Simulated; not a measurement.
# Calculated records

```xyz
6
Lattice="2.374 2.374 0.000 -2.374 2.374 0.000 2.374 0.000 7.070" Properties=species:S:1:pos:R:3 pbc="T T T" subject="(CaO)2(CdO)1 [001] superlattice, started as rocksalt type: phonons and vibrational spectra" method="DFT PBEsol, scalar-relativistic, plane waves, PAW" program="unnamed code" settings_of_one_run="cutoff 420 eV, 8×8×8 k-mesh, fixed occupations" cost="1 run, 7 min in all on 8 threads of Intel Xeon 6975P-C (Granite Rapids), shared host (the runs of this entry)" notes="The structure was built from a prototype and need not be the compound’s stable phase. The program’s warnings: symmetry narrowed by fft grid. The starting cell was built on a prototype and not taken from a measurement, so the phase need not exist. With the macroscopic field of the longitudinal modes the top of the zone-centre spectrum lies at 533 cm⁻¹, against 440 cm⁻¹ without it. These are harmonic frequencies at zero temperature: anharmonic shifts, linewidths and thermal expansion are left out." space_group_within_0p01_a="I4/mmm" volume_per_atom="13.3 Å³" gap_on_the_k_mesh="1.63 eV" highest_optical_mode_at_the_zone_centre_no_lo_to_term="440 cm⁻¹" top_of_the_zone_centre_spectrum_with_the_field="533 cm⁻¹" lowest_optical_zone_centre_mode="113 cm⁻¹" mean_high_frequency_dielectric_constant="4.66" mean_static_dielectric_constant="17.0" largest_born_charge_third_of_the_trace="-2.43 e" imaginary_modes_at_gamma_the_only_wavevector_solved="none"
Ca    0.000    0.000   -0.040
Ca    0.000    2.374    2.397
Cd    2.374    2.374    4.713
O     0.000    2.374    0.010
O     2.374    2.374    2.346
O     0.000    2.374    4.713
```

[Logs are printed without paths, hosts, clocks, repeated set-up lines and the standing remarks that a program may print on its own settings, such as how far it seeks lower states.]

[Hosts, paths, dates, database ids (printed as entryN), source tags and the programs' standing remarks are cut or masked in the printed files.]
